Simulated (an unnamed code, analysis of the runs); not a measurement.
# Scatterers in a linear Si chain, part 5 of 6

Which defect blocks the current most, and in which spin?

unnamed code; DFT RPBE, plane waves, PAW; relaxation of a chain's period (the session's first sound run).

So far, conductance of the junction (G₀): step 5 (transmission between the leads, spin collinear, defect one …) 1.15.

### 9. Transmission between the leads, spin none, defect one atom moved sideways, not relaxed

Level of this step: DFT RPBE, plane waves, PAW; transmission of a junction in a chain (unnamed code).

System of this step: linear Si chain, one atom moved sideways, not relaxed. The cell holds 15 atoms: 15 Si. Its edges and angles: a = 7.500 Å, b = 7.500 Å, c = 33.617 Å, α = 90.0°, β = 90.0°, γ = 90.0°. Regions: held atoms, 8 atoms (8 Si); free atoms, 7 atoms (7 Si). Vacuum lies along a and b. The structure's axis is c.

The transmission is computed for this geometry, without spin, unlike the transmission run before.

input.yaml reads:

```yaml
crystal:
  lattice:
    - [7.5, 0.0, 0.0]
    - [0.0, 7.5, 0.0]
    - [0.0, 0.0, 33.6169697394]
  atoms:
    - { symbol: Si, position: [0.5, 0.5, 0.0] }
    - { symbol: Si, position: [0.5, 0.5, 0.066666667] }
    - { symbol: Si, position: [0.5, 0.5, 0.133333333] }
    - { symbol: Si, position: [0.5, 0.5, 0.2] }
    - { symbol: Si, position: [0.5, 0.5, 0.266666667] }
    - { symbol: Si, position: [0.5, 0.5, 0.333333333] }
    - { symbol: Si, position: [0.5, 0.5, 0.4] }
    - { symbol: Si, position: [0.66, 0.5, 0.466666667] }
    - { symbol: Si, position: [0.5, 0.5, 0.533333333] }
    - { symbol: Si, position: [0.5, 0.5, 0.6] }
    - { symbol: Si, position: [0.5, 0.5, 0.666666667] }
    - { symbol: Si, position: [0.5, 0.5, 0.733333333] }
    - { symbol: Si, position: [0.5, 0.5, 0.8] }
    - { symbol: Si, position: [0.5, 0.5, 0.866666667] }
    - { symbol: Si, position: [0.5, 0.5, 0.933333333] }
kpoints:
  mp_grid: { grid: [1, 1, 4] }
scf:
  occupations: { method: fermi_dirac, width: 0.05 }
hamiltonian:
  xc: rpbe
output:
  transmission:
    e_range: [-2, 2]
    de: 0.035
    kmesh: [1, 1]
    reduced_basis: true
    leads: [[14, 0]]
  dos: { projected: true, e_range: [-4, 3] }
  write_potential: true
  write_density: true
  volumetric_format: npy
```

Run with:

```
$ dft run input.yaml --threads 4 --pin off --max-ram 8192MiB --backend cpu --events-out ev --progress --plain --runs-dir out
```

Numbers of over 12 decimals in the logs are rounded to 6 here.

What it wrote:

```text
[...]
Crystal: 15 atoms, lattice volume = 1890.955 Å³
Basis set: ecut = 420 eV, 37025 PW (Γ)
Bands: 45, of which v1, the nominal top of the filled ones, is band 30 counted from 1 (29 counted from 0)
Symmetry: 4 space group operations
[...]
k-points: 3 of 4
[...]
SCF iter   1: F=—  HF=-9555.226066 eV  |F-HF|=—  |Δ(HF+E_count)|=         —  Δρ=3.97e-3  dr2=2.22e0  ethr=1.77e-3  ⟨swp⟩=8.7  Hψ=763  notcnv=0  defer=2
[...]
SCF iter   9: F=-9555.165209 eV  HF=-9555.165209 eV  |F-HF|=9.68e-9  |Δ(HF+E_count)|=   1.07e-7  Δρ=7.29e-7  dr2=2.41e-8  ethr=1.67e-10  ⟨swp⟩=17.7  Hψ=544  notcnv=0
SCF 1 converged in 9 iterations: F = -9555.165209 eV  dr2 = 2.41e-8
[...]
transmission: 42 of 252 steps passed
transmission: 84 of 252 steps passed
[...]
transmission: 252 of 252 steps passed
[...]
SCF converged after 9 iterations
Free energy (F): -9555.165209 eV
[...]
Internal energy: -9555.053159 eV  (E = F + TS)
E sigma→0 (E₀):  -9555.109184 eV
Entropy (-TS):   -0.112050 eV (-7.470 meV/atom)
Fermi energy:    -3.201251 eV
[...]
--- Band table (eV) ---
  k-point 0: bands = [... 26 lower, -3.6586, -3.4517, -3.3411, -3.3397, -3.3141, -2.8554, -2.7587, -2.5278, ... 11 higher]
  k-point 1: bands = [... 26 lower, -3.6801, -3.4959, -3.4820, -3.1908, -3.1439, -3.0302, -2.7350, -2.5764, ... 11 higher]
  k-point 2: bands = [... 26 lower, -3.6801, -3.6242, -3.3316, -3.2828, -2.9640, -2.9547, -2.9379, -2.7298, ... 11 higher]
--- Transmission ---
  basis      : 497 plane waves across, 42 finite elements along
  points     : 1, standing for a mesh of 1 x 1
[...]
filled         : 5.3 meV over the level at which it is neutral
    channels       : 3.000000e0 a spin
[...]
junction   : crystal 0 to crystal 0, -0.42 to 30.95 Å
    transmission   : 2.397629e0 a spin
    error estimate : 8.374732e-4 a spin from the reduction of the transverse basis, at the most 1.630687e-3 at -1.055000 eV
    conductance    : 3.3041e14 S/m² at 300 K (3.3044e14 on every other energy)
[...]
resistance     : 6.0660e-4 Ω µm² beyond half of each lead's own
```

Elapsed: 23 s, on 4 threads of Arm Neoverse V2, shared host; peak memory 1.5 GiB.

Numbers from this step:

* energy at zero smearing: -9555.1092 eV
* transmission at the energy nearest the Fermi level, one spin: 2.398
* step of the lead's Hamiltonian: 14.2 meV
* conductance of the junction: 2.399 G₀

Transmission, one spin against energy, zero at the Fermi level:

```
energy (eV)  transmission, one spin
     -2.000                       0
     -1.895                       0
     -1.790                       0
     -1.685                       0
     -1.615                       0
     -1.510                       0
     -1.405                       0
     -1.300                       0
     -1.195                   0.370
     -1.090                   0.922
     -0.985                    1.14
     -0.915                    1.32
     -0.810                    1.56
     -0.705                    1.74
     -0.600                    1.88
     -0.495                    2.00
     -0.390                    2.11
     -0.285                    2.21
     -0.215                    2.27
     -0.110                    2.34
     -0.005                    2.40
      0.100                    2.44
      0.205                    2.47
      0.310                    2.50
      0.415                    2.52
      0.485                    2.53
      0.555                    2.53
      0.590                    2.53
      0.695                    2.52
      0.800                    2.49
      0.905                    2.46
      1.010                    2.41
      1.115                    2.36
      1.185                    2.32
      1.290                    2.26
      1.395                    2.20
      1.500                    2.13
      1.605                    2.07
      1.710                    2.01
      1.815                    1.95
      1.885                    1.91
```

The open channels of the lead, one spin by energy, zero at the Fermi level:

```
energy (eV)  open channels of the lead, one spin
      -2.00                                    0
      -1.90                                    0
      -1.79                                    0
      -1.69                                    0
      -1.58                                    0
      -1.48                                    0
      -1.37                                    0
      -1.23                                    2
      -1.12                                    3
      -1.02                                    3
      -0.92                                    3
      -0.81                                    3
      -0.70                                    3
      -0.60                                    3
      -0.49                                    3
      -0.39                                    3
      -0.28                                    3
      -0.18                                    3
      -0.07                                    3
      -0.01                                    3
       0.07                                    3
       0.17                                    3
       0.28                                    3
       0.38                                    3
       0.48                                    3
       0.59                                    3
       0.69                                    3
       0.80                                    3
       0.91                                    3
       1.01                                    3
       1.11                                    3
       1.22                                    3
       1.36                                    3
       1.47                                    3
       1.57                                    3
       1.68                                    3
       1.78                                    3
       1.89                                    3
       1.99                                    3
```

Projected DOS an atom over height of the atomic layer and energy from the Fermi level. Layers: Si Si Si Si Si Si Si Si Si Si Si Si Si Si Si (hydrogen named only where alone); broadened by a Gaussian of 0.15 eV, since few k-points sample the long cell.

Ten even steps from '_' (0.00 states/eV) to '@' (2.34 states/eV), each cell a mean:
```
::--..::::..------..::::..--::
::--::::::::--==--::::::::--::
::::--::--::--==--::--::--::::
--::--::--::--++--::--::--::--
--::--::--::--==--::--::--::--
--------==::======::==--------
--==--====--==++==--====--==--
==--====----++==++----====--==
++++**==--++++==++++--==**++++
##%%##++##%%**==**%%##++##%%##
%%%%%%%%@@%%==::==%%@@%%%%%%%%
----------::..__..::----------
______________________________
____________..--..____________
__________..--++--..__________
______________..______________
______________________________
______________________________
________....::::::....________
__________..........__________
..__________________________..
::::....____......____....::::
```
Columns: height of the atomic layer (Å) from 5.6e-9 to 31.4; rows upwards: energy from the Fermi level (eV) from -3.98 to 1.47.

The conductance is 2.40 G₀, with 3 channels a spin open in the lead. The lead's Hamiltonian steps by 14.2 meV, which the program lets pass, though it counts in the error estimate.

### 10. Landauer integrals

This step: Landauer integrals over the computed T(E), interpolated linearly between its energies (analysis of the runs above).

Numbers from this step:

* conductance at 300 K, interpolated from T(E): 2.399 G₀
* thermopower at 300 K: -1.427 μV/K
* Lorenz number over L0: 0.9977

T(E) held rigid; rough near sharp steps of T(E). The conductance at 300 K by shift of the leads' level:

```
shift of the leads' level (eV)  conductance at 300 K (G₀)
                         -1.30                     0.0228
                         -1.20                      0.358
                         -1.10                      0.866
                         -1.00                       1.11
                         -0.90                       1.35
                         -0.80                       1.57
                         -0.70                       1.74
                         -0.60                       1.88
                         -0.50                       1.99
                         -0.40                       2.10
                         -0.30                       2.20
                         -0.20                       2.28
                         -0.10                       2.35
                          0.00                       2.40
                          0.10                       2.44
                          0.25                       2.49
                          0.35                       2.51
                          0.45                       2.52
                          0.55                       2.53
                          0.65                       2.52
                          0.75                       2.51
                          0.85                       2.48
                          0.95                       2.44
                          1.05                       2.39
                          1.15                       2.34
                          1.25                       2.28
                          1.35                       2.22
                          1.45                       2.16
                          1.55                       2.10
                          1.65                       2.04
```

T(E) held rigid; rough near sharp steps of T(E). The thermopower at 300 K by shift of the leads' level:

```
shift of the leads' level (eV)  thermopower at 300 K (μV/K)
                         -1.30                         -343
                         -1.15                        -56.5
                         -1.00                        -15.4
                         -0.90                        -13.0
                         -0.75                        -7.44
                         -0.60                        -4.81
                         -0.45                        -3.89
                         -0.30                        -2.96
                         -0.20                        -2.37
                         -0.05                        -1.63
                          0.10                        -1.10
                          0.25                       -0.759
                          0.40                       -0.434
                          0.55                      0.00146
                          0.65                        0.345
                          0.80                        0.858
                          0.95                         1.29
                          1.10                         1.62
                          1.25                         1.85
                          1.35                         1.96
                          1.50                         2.07
                          1.65                         2.12
```

The two levels move by half the bias each and T(E) is held rigid. The current from the zero-bias T(E) by bias:

```
bias (V)  current from the zero-bias T(E) (μA)
   0.000                                     0
   0.100                                  18.6
   0.200                                  37.1
   0.300                                  55.7
   0.400                                  74.1
   0.500                                  92.5
   0.600                                   111
   0.700                                   129
   0.800                                   147
   0.900                                   165
   1.000                                   182
   1.100                                   200
   1.200                                   217
   1.300                                   234
   1.400                                   250
   1.500                                   267
   1.600                                   283
   1.700                                   298
   1.800                                   313
   1.900                                   328
   2.000                                   342
```

The thermopower is -1.43 μV/K. The Lorenz ratio is 1.00, where the Wiedemann-Franz law gives 1. Moving the level by up to 0.1 eV either way gives -1.8 to -1.1 μV/K.

[end of part 5 of 6]

[Logs are printed without paths, hosts, clocks, repeated set-up lines and the standing remarks that a program may print on its own settings, such as how far it seeks lower states.]

[Hosts, paths, dates, database ids (printed as entryN), source tags and the programs' standing remarks are cut or masked in the printed files.]
